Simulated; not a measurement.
# C on Ru(0001): change of the work function

How does C on the fcc site change the work function of Ru(0001) as the layer fills?

Main program and level: unnamed code; plane-wave DFT, PBE, built-in PAW (set soft_1); PAW set soft_1.

### Step 1. The structure

The cell holds 4 atoms: 4 Ru. Cell: a = 2.700 Å, b = 2.700 Å, c = 24.415 Å, α = 90.0°, β = 90.0°, γ = 60.0°. Vacuum lies along c.

### Step 2. The clean slab

The bare slab comes first, as the zero from which every change is counted. The two lowest layers are held at bulk places and the upper ones relax. The dipole correction removes the false field that a one-sided slab makes across the periodic vacuum, so each face gets a flat vacuum level of its own.

input.yaml reads:

```yaml
crystal:
  lattice:
    - [2.7, 0.0, 0.0]
    - [1.35, 2.3382685902, 0.0]
    - [0.0, 0.0, 24.4152]
  atoms:
    - { symbol: Ru, position: [0.6666666667, 0.6666666667, 0.3686228251] }
    - { symbol: Ru, position: [0.0, 0.0, 0.4562076084] }
    - { symbol: Ru, position: [0.6666666667, 0.6666666667, 0.5437923916] }
    - { symbol: Ru, position: [0.0, 0.0, 0.6313771749] }
kpoints:
  mp_grid: { grid: [12, 12, 1] }
hamiltonian:
  xc: pbe
  pseudopotentials: { kind: paw, paw: { folder: soft_1 } }
scf:
  occupations: { method: fermi_dirac, width: 0.1 }
  convergence: { dr2_threshold: 1.0e-08 }
efield:
  axis: 3
  dipole_correction: true
  ramp_position: 0.97
  ramp_width: 0.06
relax:
  f_tol: 0.02
  max_steps: 60
  constraints: [{ sites: [0, 1] }]
output:
  write_potential: true
  write_density: true
  volumetric_format: npy
```

Run with:

```sh
$ dft run input.yaml --threads 4 --pin off --max-ram 16384MiB --backend cpu --events-out ev --progress --plain --runs-dir out
```

Numbers of over 12 decimals in the logs are rounded to 6 here.

Log:

```text
Engine: dft, aarch64-unknown-linux-gnu
Pseudopotentials: kind: paw
Pseudopotential: Ru, paw, valence charge 16, recommended cutoff 420 eV (normal), soft_1/Ru.paw
Functional definition: PBE
  parameter kappa = 0.804
  parameter beta = 0.066725
  exchange = pbe_x(kappa = kappa, mu = beta*pi^2/3)
  correlation = pbe_c(beta = beta)
Crystal: 4 atoms, lattice volume = 154.141 Å³
Basis set: ecut = 420 eV, 3063 PW (Γ), exchange–correlation on 40×40×360 points (8 copies of the dense FFT grid, shifted against one another)
Bands: 39, of which v1, the nominal top of the filled ones, is band 32 counted from 1 (31 counted from 0)
Symmetry: 6 space group operations
k-points: 19 of 144 (time reversal used)
Non-local potential: Ru, projectors of the file, l = 0: 3, l = 1: 2, l = 2: 2, l = 3: 1
PAW form: soft (Blöchl's): semilocal exchange-correlation on the pseudo side does not see the compensation charge
PAW one-centre angular grid: Ru, 590 points (default); XC on 64 Gauss nodes
Initial density: superposition of atomic densities (neutral atoms: chi_scale 0, normalization atom)
Initial wavefunctions: pseudopotential atomic-orbital guess
Functional: x = pbe(κ = 0.804, μ = 0.219515), c = pbe(β = 0.066725)
SCF iter   1: F=—  HF=-23515.453464 eV  |F-HF|=—  |Δ(HF+E_count)|=         —  Δρ=6.91e-2  dr2=1.01e1  ethr=3.10e-3  p=0.000 e·Å  D=1.72e-14 V/Å  ΔV_dip=-0.00 eV  dr2_dipole=7.17e-7  V_vac-E_F(+/−)=5.89/5.89 eV  ⟨swp⟩=8.6  Hψ=3386  notcnv=0
efield: sawtooth ramp at fractional position 0.9700 (set: `efield.ramp_position`, or a place that a band, a saddle search or an elastic batch's reference lends), width 0.0600; the density the first Hamiltonian is built on has a dipole p = 0.000 e·Å; the dipole correction subtracts the counter field D = 1.72e-14 V/Å, which shifts the + side's vacuum level by -0.00 eV against the − side's; the planar-averaged density in the ramp window peaks in size at 7.6e-7 e/Å³
preconditioner: auto → LDOS  [metal: Δε(μ)=0.035 eV  Ē_g=5.114 eV  σ=0.100 eV  W_gap=0.09  n_scr=18 (ndim 8)  ℏωp=16.9 eV  f_vac=0.580  D(μ)=4.01/eV (n_scr^D=16)  β→1.0]
SCF iter   2: F=—  HF=-23515.821723 eV  |F-HF|=—  |Δ(HF+E_count)|=   3.68e-1  Δρ=7.18e-2  dr2=1.03e1  ethr=3.10e-3  p=-0.000 e·Å  D=-1.17e-4 V/Å  ΔV_dip=0.00 eV  dr2_dipole=8.79e-5  V_vac-E_F(+/−)=5.13/5.12 eV  ⟨swp⟩=3.9  Hψ=2099  notcnv=0
SCF iter   3: F=—  HF=-23512.907939 eV  |F-HF|=—  |Δ(HF+E_count)|=    2.91e0  Δρ=6.02e-3  dr2=6.56e-2  ethr=3.10e-3  p=-0.000 e·Å  D=-2.07e-5 V/Å  ΔV_dip=0.00 eV  dr2_dipole=3.79e-9  V_vac-E_F(+/−)=5.34/5.34 eV  ⟨swp⟩=3.0  Hψ=1966  notcnv=0
SCF iter   4: F=—  HF=-23512.902840 eV  |F-HF|=—  |Δ(HF+E_count)|=   5.10e-3  Δρ=2.97e-3  dr2=2.87e-2  ethr=1.03e-4  p=-0.000 e·Å  D=-1.63e-5 V/Å  ΔV_dip=0.00 eV  dr2_dipole=1.99e-5  V_vac-E_F(+/−)=5.19/5.19 eV  ⟨swp⟩=3.2  Hψ=1727  notcnv=0
SCF iter   5: F=—  HF=-23512.897460 eV  |F-HF|=—  |Δ(HF+E_count)|=   5.38e-3  Δρ=8.63e-4  dr2=9.22e-4  ethr=4.48e-5  p=0.000 e·Å  D=1.80e-5 V/Å  ΔV_dip=-0.00 eV  dr2_dipole=1.15e-5  V_vac-E_F(+/−)=5.15/5.15 eV  ⟨swp⟩=2.3  Hψ=1141  notcnv=0
SCF iter   6: F=—  HF=-23512.898042 eV  |F-HF|=—  |Δ(HF+E_count)|=   5.82e-4  Δρ=2.80e-4  dr2=1.59e-4  ethr=1.44e-6  p=-0.000 e·Å  D=-2.49e-6 V/Å  ΔV_dip=0.00 eV  dr2_dipole=2.67e-6  V_vac-E_F(+/−)=5.12/5.12 eV  ⟨swp⟩=3.0  Hψ=1418  notcnv=0
SCF iter   7: F=—  HF=-23512.898155 eV  |F-HF|=—  |Δ(HF+E_count)|=   1.12e-4  Δρ=7.74e-5  dr2=1.02e-5  ethr=2.49e-7  p=0.000 e·Å  D=1.46e-5 V/Å  ΔV_dip=-0.00 eV  dr2_dipole=3.87e-9  V_vac-E_F(+/−)=5.10/5.10 eV  ⟨swp⟩=2.2  Hψ=1026  notcnv=0
SCF iter   8: F=—  HF=-23512.898160 eV  |F-HF|=—  |Δ(HF+E_count)|=   5.05e-6  Δρ=2.00e-5  dr2=1.02e-6  ethr=1.60e-8  p=-0.000 e·Å  D=-1.59e-7 V/Å  ΔV_dip=0.00 eV  dr2_dipole=2.31e-8  V_vac-E_F(+/−)=5.09/5.09 eV  ⟨swp⟩=3.1  Hψ=1639  notcnv=0
SCF iter   9: F=—  HF=-23512.898161 eV  |F-HF|=—  |Δ(HF+E_count)|=   1.40e-6  Δρ=7.39e-6  dr2=1.79e-7  ethr=1.60e-9  p=0.000 e·Å  D=4.60e-6 V/Å  ΔV_dip=-0.00 eV  dr2_dipole=1.19e-9  V_vac-E_F(+/−)=5.09/5.09 eV  ⟨swp⟩=2.2  Hψ=1105  notcnv=0
SCF iter  10: F=—  HF=-23512.898161 eV  |F-HF|=—  |Δ(HF+E_count)|=   1.23e-8  Δρ=2.56e-6  dr2=2.56e-8  ethr=2.80e-10  p=-0.000 e·Å  D=-1.20e-6 V/Å  ΔV_dip=0.00 eV  dr2_dipole=2.70e-11  V_vac-E_F(+/−)=5.09/5.09 eV  ⟨swp⟩=3.1  Hψ=1451  notcnv=0
SCF iter  11: F=-23512.898161 eV  HF=-23512.898161 eV  |F-HF|=6.10e-9  |Δ(HF+E_count)|=   5.07e-9  Δρ=7.31e-7  dr2=1.18e-9  ethr=1.56e-11  p=0.000 e·Å  D=2.04e-7 V/Å  ΔV_dip=-0.00 eV  dr2_dipole=1.19e-11  V_vac-E_F(+/−)=5.09/5.09 eV  ⟨swp⟩=10.3  Hψ=5553  notcnv=0
SCF 1 converged in 11 iterations: F = -23512.898161 eV  dr2 = 1.18e-9
  greatest PAW one-centre occupation: 1.000 electrons in one spin orbital (limit 2), on the Ru atom at site 2 (counted from 0), in its partial waves of l = 0
relax step   1: F+E_penalty+E_count = -23512.89816103 eV  Δ(F+E_penalty+E_count) = +0.000e0 eV  max|allowed force component| = 5.365e-1 eV/Å  Δτ_max = 0.0000 Å  (11 SCF iters, accepted)
Initial density: handed on by an earlier stage of this run
Initial wavefunctions: those handed on with the density
iter 1 solved again at ethr=3.10e-4 eV; its pass at ethr=3.10e-3 eV (dr2=1.98e-1 eV) is discarded
SCF iter   1: F=—  HF=-23512.913068 eV  |F-HF|=—  |Δ(HF+E_count)|=         —  Δρ=4.15e-3  dr2=1.62e-1  ethr=3.10e-4  p=0.000 e·Å  D=2.48e-7 V/Å  ΔV_dip=-0.00 eV  dr2_dipole=5.10e-2  V_vac-E_F(+/−)=5.08/5.08 eV  ⟨swp⟩=1.5  Hψ=2578  notcnv=0
efield: sawtooth ramp at fractional position 0.9700 (set: `efield.ramp_position`, or a place that a band, a saddle search or an elastic batch's reference lends), width 0.0600; the density the first Hamiltonian is built on has a dipole p = 0.000 e·Å; the dipole correction subtracts the counter field D = 2.48e-7 V/Å, which shifts the + side's vacuum level by -0.00 eV against the − side's; the planar-averaged density in the ramp window peaks in size at 1.4e-6 e/Å³
preconditioner: auto → LDOS  [metal: Δε(μ)=0.011 eV  Ē_g=4.777 eV  σ=0.100 eV  W_gap=0.03  n_scr=18 (ndim 8)  ℏωp=16.9 eV  f_vac=0.589  D(μ)=4.80/eV (n_scr^D=18)  β→1.0]
SCF iter   2: F=—  HF=-23512.909884 eV  |F-HF|=—  |Δ(HF+E_count)|=   3.18e-3  Δρ=1.41e-3  dr2=8.85e-3  ethr=2.53e-4  p=0.001 e·Å  D=1.46e-3 V/Å  ΔV_dip=-0.04 eV  dr2_dipole=1.11e-3  V_vac-E_F(+/−)=5.04/5.07 eV  ⟨swp⟩=1.9  Hψ=912  notcnv=0
SCF iter   3: F=—  HF=-23512.910095 eV  |F-HF|=—  |Δ(HF+E_count)|=   2.10e-4  Δρ=1.45e-3  dr2=8.37e-3  ethr=1.38e-5  p=0.002 e·Å  D=1.77e-3 V/Å  ΔV_dip=-0.04 eV  dr2_dipole=1.30e-4  V_vac-E_F(+/−)=5.04/5.08 eV  ⟨swp⟩=2.8  Hψ=1557  notcnv=0
SCF iter   4: F=—  HF=-23512.908046 eV  |F-HF|=—  |Δ(HF+E_count)|=   2.05e-3  Δρ=1.68e-4  dr2=8.28e-5  ethr=1.31e-5  p=0.001 e·Å  D=1.75e-3 V/Å  ΔV_dip=-0.04 eV  dr2_dipole=2.06e-6  V_vac-E_F(+/−)=5.03/5.07 eV  ⟨swp⟩=2.4  Hψ=1179  notcnv=0
SCF iter   5: F=—  HF=-23512.908040 eV  |F-HF|=—  |Δ(HF+E_count)|=   5.46e-6  Δρ=5.84e-5  dr2=7.94e-6  ethr=1.29e-7  p=0.001 e·Å  D=1.74e-3 V/Å  ΔV_dip=-0.04 eV  dr2_dipole=1.02e-8  V_vac-E_F(+/−)=5.03/5.07 eV  ⟨swp⟩=3.1  Hψ=1479  notcnv=0
SCF iter   6: F=—  HF=-23512.908045 eV  |F-HF|=—  |Δ(HF+E_count)|=   4.93e-6  Δρ=2.47e-5  dr2=1.24e-6  ethr=1.24e-8  p=0.001 e·Å  D=1.75e-3 V/Å  ΔV_dip=-0.04 eV  dr2_dipole=6.97e-9  V_vac-E_F(+/−)=5.03/5.07 eV  ⟨swp⟩=2.5  Hψ=1124  notcnv=0
SCF iter   7: F=—  HF=-23512.908046 eV  |F-HF|=—  |Δ(HF+E_count)|=   6.48e-7  Δρ=6.43e-6  dr2=1.06e-7  ethr=1.94e-9  p=0.002 e·Å  D=1.77e-3 V/Å  ΔV_dip=-0.04 eV  dr2_dipole=1.01e-8  V_vac-E_F(+/−)=5.03/5.07 eV  ⟨swp⟩=2.8  Hψ=1286  notcnv=0
SCF iter   8: F=—  HF=-23512.908046 eV  |F-HF|=—  |Δ(HF+E_count)|=   1.19e-7  Δρ=2.60e-6  dr2=1.70e-8  ethr=1.56e-11  p=0.002 e·Å  D=1.77e-3 V/Å  ΔV_dip=-0.04 eV  dr2_dipole=1.66e-11  V_vac-E_F(+/−)=5.03/5.07 eV  ⟨swp⟩=11.3  Hψ=6032  notcnv=0
SCF iter   9: F=-23512.908046 eV  HF=-23512.908046 eV  |F-HF|=8.68e-9  |Δ(HF+E_count)|=   6.08e-8  Δρ=8.42e-7  dr2=1.30e-9  ethr=1.56e-11  p=0.002 e·Å  D=1.77e-3 V/Å  ΔV_dip=-0.04 eV  dr2_dipole=5.94e-12  V_vac-E_F(+/−)=5.03/5.07 eV  ⟨swp⟩=10.2  Hψ=5381  notcnv=0
SCF 2 converged in 9 iterations: F = -23512.908046 eV  dr2 = 1.30e-9
relax step   2: F+E_penalty+E_count = -23512.90804595 eV  Δ(F+E_penalty+E_count) = -9.885e-3 eV  max|allowed force component| = 2.666e-1 eV/Å  Δτ_max = 0.0633 Å  (9 SCF iters, accepted)
SCF iter   1: F=—  HF=-23512.912690 eV  |F-HF|=—  |Δ(HF+E_count)|=         —  Δρ=2.15e-3  dr2=3.84e-2  ethr=5.45e-4  p=0.002 e·Å  D=1.77e-3 V/Å  ΔV_dip=-0.04 eV  dr2_dipole=1.01e-2  V_vac-E_F(+/−)=5.03/5.08 eV  ⟨swp⟩=3.1  Hψ=1477  notcnv=0
efield: sawtooth ramp at fractional position 0.9700 (set: `efield.ramp_position`, or a place that a band, a saddle search or an elastic batch's reference lends), width 0.0600; the density the first Hamiltonian is built on has a dipole p = 0.002 e·Å; the dipole correction subtracts the counter field D = 1.77e-3 V/Å, which shifts the + side's vacuum level by -0.04 eV against the − side's; the planar-averaged density in the ramp window peaks in size at 8.1e-7 e/Å³
preconditioner: auto → LDOS  [metal: Δε(μ)=0.014 eV  Ē_g=4.749 eV  σ=0.100 eV  W_gap=0.03  n_scr=18 (ndim 8)  ℏωp=16.9 eV  f_vac=0.586  D(μ)=4.73/eV (n_scr^D=18)  β→1.0]
SCF iter   2: F=—  HF=-23512.911905 eV  |F-HF|=—  |Δ(HF+E_count)|=   7.85e-4  Δρ=7.99e-4  dr2=3.89e-3  ethr=6.01e-5  p=0.001 e·Å  D=1.61e-3 V/Å  ΔV_dip=-0.04 eV  dr2_dipole=1.05e-3  V_vac-E_F(+/−)=5.04/5.08 eV  ⟨swp⟩=1.6  Hψ=966  notcnv=0
SCF iter   3: F=—  HF=-23512.911791 eV  |F-HF|=—  |Δ(HF+E_count)|=   1.14e-4  Δρ=7.58e-4  dr2=1.96e-3  ethr=6.07e-6  p=0.001 e·Å  D=1.11e-3 V/Å  ΔV_dip=-0.03 eV  dr2_dipole=1.11e-4  V_vac-E_F(+/−)=5.05/5.07 eV  ⟨swp⟩=3.3  Hψ=1579  notcnv=0
SCF iter   4: F=—  HF=-23512.911366 eV  |F-HF|=—  |Δ(HF+E_count)|=   4.25e-4  Δρ=1.11e-4  dr2=3.97e-5  ethr=3.06e-6  p=0.001 e·Å  D=1.22e-3 V/Å  ΔV_dip=-0.03 eV  dr2_dipole=6.51e-9  V_vac-E_F(+/−)=5.04/5.07 eV  ⟨swp⟩=2.3  Hψ=1101  notcnv=0
SCF iter   5: F=—  HF=-23512.911360 eV  |F-HF|=—  |Δ(HF+E_count)|=   6.78e-6  Δρ=3.26e-5  dr2=2.38e-6  ethr=6.20e-8  p=0.001 e·Å  D=1.23e-3 V/Å  ΔV_dip=-0.03 eV  dr2_dipole=1.69e-7  V_vac-E_F(+/−)=5.04/5.07 eV  ⟨swp⟩=3.1  Hψ=1471  notcnv=0
SCF iter   6: F=—  HF=-23512.911361 eV  |F-HF|=—  |Δ(HF+E_count)|=   1.79e-6  Δρ=1.23e-5  dr2=3.31e-7  ethr=3.72e-9  p=0.001 e·Å  D=1.22e-3 V/Å  ΔV_dip=-0.03 eV  dr2_dipole=2.15e-8  V_vac-E_F(+/−)=5.04/5.07 eV  ⟨swp⟩=2.4  Hψ=1186  notcnv=0
SCF iter   7: F=—  HF=-23512.911362 eV  |F-HF|=—  |Δ(HF+E_count)|=   3.82e-7  Δρ=4.07e-6  dr2=5.89e-8  ethr=5.18e-10  p=0.001 e·Å  D=1.20e-3 V/Å  ΔV_dip=-0.03 eV  dr2_dipole=6.40e-9  V_vac-E_F(+/−)=5.05/5.07 eV  ⟨swp⟩=2.6  Hψ=1199  notcnv=0
SCF iter   8: F=—  HF=-23512.911362 eV  |F-HF|=—  |Δ(HF+E_count)|=   3.83e-8  Δρ=1.36e-6  dr2=1.02e-8  ethr=9.21e-11  p=0.001 e·Å  D=1.20e-3 V/Å  ΔV_dip=-0.03 eV  dr2_dipole=9.17e-10  V_vac-E_F(+/−)=5.05/5.07 eV  ⟨swp⟩=2.9  Hψ=1444  notcnv=0
SCF iter   9: F=-23512.911362 eV  HF=-23512.911362 eV  |F-HF|=4.29e-9  |Δ(HF+E_count)|=   2.09e-8  Δρ=4.76e-7  dr2=5.92e-10  ethr=1.56e-11  p=0.001 e·Å  D=1.20e-3 V/Å  ΔV_dip=-0.03 eV  dr2_dipole=5.83e-13  V_vac-E_F(+/−)=5.05/5.07 eV  ⟨swp⟩=9.8  Hψ=5183  notcnv=0
SCF 3 converged in 9 iterations: F = -23512.911362 eV  dr2 = 5.92e-10
relax step   3: F+E_penalty+E_count = -23512.91136186 eV  Δ(F+E_penalty+E_count) = -3.316e-3 eV  max|allowed force component| = 1.734e-2 eV/Å  Δτ_max = 0.0294 Å  (9 SCF iters, accepted)
NSCF: frozen V_eff on 19 k-points
the band table was solved once a step of the walk had ended and its energy, with any forces and stress, was formed, with the checks that follow a solve (3213 applications of the Hamiltonian). They found nothing against the state; the energy, forces and stress were not computed again (output.eigenvalues in the input reference)
SCF converged after 9 iterations
Free energy (F): -23512.911362 eV
Harris-Foulkes:  -23512.911362 eV  (|F-HF|=4.29e-9)
Internal energy: -23512.754097 eV  (E = F + TS)
E sigma→0 (E₀):  -23512.832729 eV
Entropy (-TS):   -0.157265 eV (-39.316 meV/atom)
Fermi energy:    5.000138 eV
Dipole field:    D = 0.001195 V/Å  (p = 0.001018 e·Å, saw-weighted, corrected)
Work function:   Φ+ = 5.0456 eV   Φ− = 5.0748 eV
Levels:          The Fermi level and band energies are counted from a zero that moves with the ramp; work functions are not
--- Per-component energies (eV) ---
  E_band       = -1386.861876
  E_kinetic    = 1835.157451
  E_local      = -108507.502028  (includes V_loc(G=0)·N_el)
  E_nonlocal   = 1653.720493
  E_hartree    = 52816.101258
  E_xc         = -676.608585
  E_vxc        = -855.241125  (∫ρ·V_xc dr)
  E_paw        = -14006.745506  (= ΣΔE_a)
  E_vpaw       = -1145.204799  (= ΣTr[D̂ρ^β])
  E_aug_tail   = 0.002527  (compensation charges beyond the density's cutoff)
  E_efield     = 0.000001  (sawtooth field / dipole correction)
  E_vefield    = 0.000282  (∫n·V_field dr)
  E_ewald      = 43373.120292
  E_smearing   = -0.157265  (= −TS)
  E_closure    = -0.000000  (closes the sum)
  Σ components = -23512.911362   (vs F -23512.911362, Δ=0.00e0)
--- Forces (eV/Å), atoms counted from 1 ---
  atom   1  Ru     0.00000000     0.00000000     0.47227348
  atom   2  Ru    -0.00000000     0.00000000    -0.45910817
  atom   3  Ru     0.00000000    -0.00000000    -0.01733648
  atom   4  Ru    -0.00000000     0.00000000     0.00415250
  max |Σ_I F_I| component: 1.87e-5 eV/Å
--- Band table (eV; the first three rows and the last of 19) ---
  k-point 0: bands = [... 28 lower, 3.0326, 3.0326, 3.2331, 4.1861, 4.1861, 5.1008, 5.1655, 5.1655, ... 3 higher]
  k-point 1: bands = [... 28 lower, 3.0647, 3.2002, 3.2949, 4.0155, 4.1298, 4.6195, 4.8912, 5.1071, ... 3 higher]
  k-point 2: bands = [... 28 lower, 3.1299, 3.4032, 3.5554, 3.6906, 4.0090, 4.2466, 4.7357, 5.0159, ... 3 higher]
  k-point 18: bands = [... 28 lower, 2.9514, 3.7950, 4.3843, 5.6333, 5.6683, 5.6914, 6.1294, 6.1671, ... 3 higher]
--- Relaxed structure (3 steps of the walk, 3 accepted, 0 SCFs on fresh bases) ---
  F+E_penalty+E_count = -23512.91136186 eV   max|allowed force component| = 1.734e-2 eV/Å
  atoms:
    - { symbol: Ru, position: [0.666667, 0.666667, 0.3686228251] }
    - { symbol: Ru, position: [0.0, 0.0, 0.456208] }
    - { symbol: Ru, position: [0.666667, 0.666667, 0.544581] }
    - { symbol: Ru, position: [-1.3957589141636839e-18, 0, 0.629987] }
```

Elapsed: 14 s, on 4 threads of Arm Neoverse V1, shared host; peak memory 0.45 GiB; 51 s of CPU time.

Relaxation path:

```
step  energy less that of the first step (eV)  largest force component (eV/Å)
   1                                   0.0000                          0.5365
   2                                  -0.0099                          0.2666
   3                                  -0.0132                          0.0173
```

Forces are held to the 6 operations that the run works with; a distortion that breaks them can't arise in this run.

The atoms that moved most (Å):

```
atom     dx     dy      dz  length
 Ru4  0.000  0.000  -0.034   0.034
 Ru3  0.000  0.000   0.019   0.019
```

The relaxed structure:

```xyz
4
Lattice="2.7000 0.0000 0.0000 1.3500 2.3383 0.0000 0.0000 0.0000 24.4152" Properties=species:S:1:pos:R:3
Ru    2.7000    1.5588    9.0000
Ru    0.0000    0.0000   11.1384
Ru    2.7000    1.5588   13.2961
Ru    0.0000    0.0000   15.3813
```

Numbers from this step:

```
energy at zero smearing        : -23512.8327 eV
work function, upper face      : 5.046 eV
work function, lower face      : 5.075 eV
dipole along the normal        : 0.001018 e·Å
step between the vacuum levels : -0.02918 eV
```

Running mean over 2.138 Å of the planar mean; the ramp of the sawtooth is left out. Table of electron's electrostatic potential energy less the Fermi level by z:

```
z (Å)  electron's electrostatic potential energy less the Fermi level (eV)
  3.0                                                                 5.07
  3.5                                                                 5.07
  4.0                                                                 5.07
  4.5                                                                 5.07
  5.0                                                                 5.07
  5.5                                                                 5.05
  6.0                                                                 4.98
  6.5                                                                 4.76
  7.0                                                                 3.94
  7.5                                                                0.691
  8.0                                                                -6.19
  8.5                                                                -12.2
  9.0                                                                -14.1
  9.5                                                                -14.4
 10.0                                                                -14.5
 10.5                                                                -14.6
 11.0                                                                -14.7
 11.5                                                                -14.7
 12.0                                                                -14.5
 12.5                                                                -14.6
 13.0                                                                -14.7
 13.5                                                                -14.9
 14.0                                                                -15.3
 14.5                                                                -15.3
 15.0                                                                -14.7
 15.5                                                                -14.0
 16.0                                                                -11.2
 16.5                                                                -4.45
 17.0                                                                 1.80
 17.5                                                                 4.21
 18.0                                                                 4.80
 18.5                                                                 4.98
 19.0                                                                 5.03
 19.5                                                                 5.04
 20.0                                                                 5.04
 20.5                                                                 5.05
 21.0                                                                 5.05
```

The relaxation took 3 steps and lowered the energy by 0.013 eV; the largest force on the free atoms ends at 0.017 eV/Å.

The work function of the upper face is 5.05 eV.

(Continued in part 2 of 4.)

[Logs are printed without paths, hosts, clocks, repeated set-up lines and the standing remarks that a program may print on its own settings, such as how far it seeks lower states.]

[Hosts, paths, dates, database ids (printed as entryN), source tags and the programs' standing remarks are cut or masked in the printed files.]

[Maps of the electrostatic potential energy from the program leave out the sawtooth potential of an applied field or a dipole correction, so their vacuum need not be flat; planar profiles and work functions include it.]
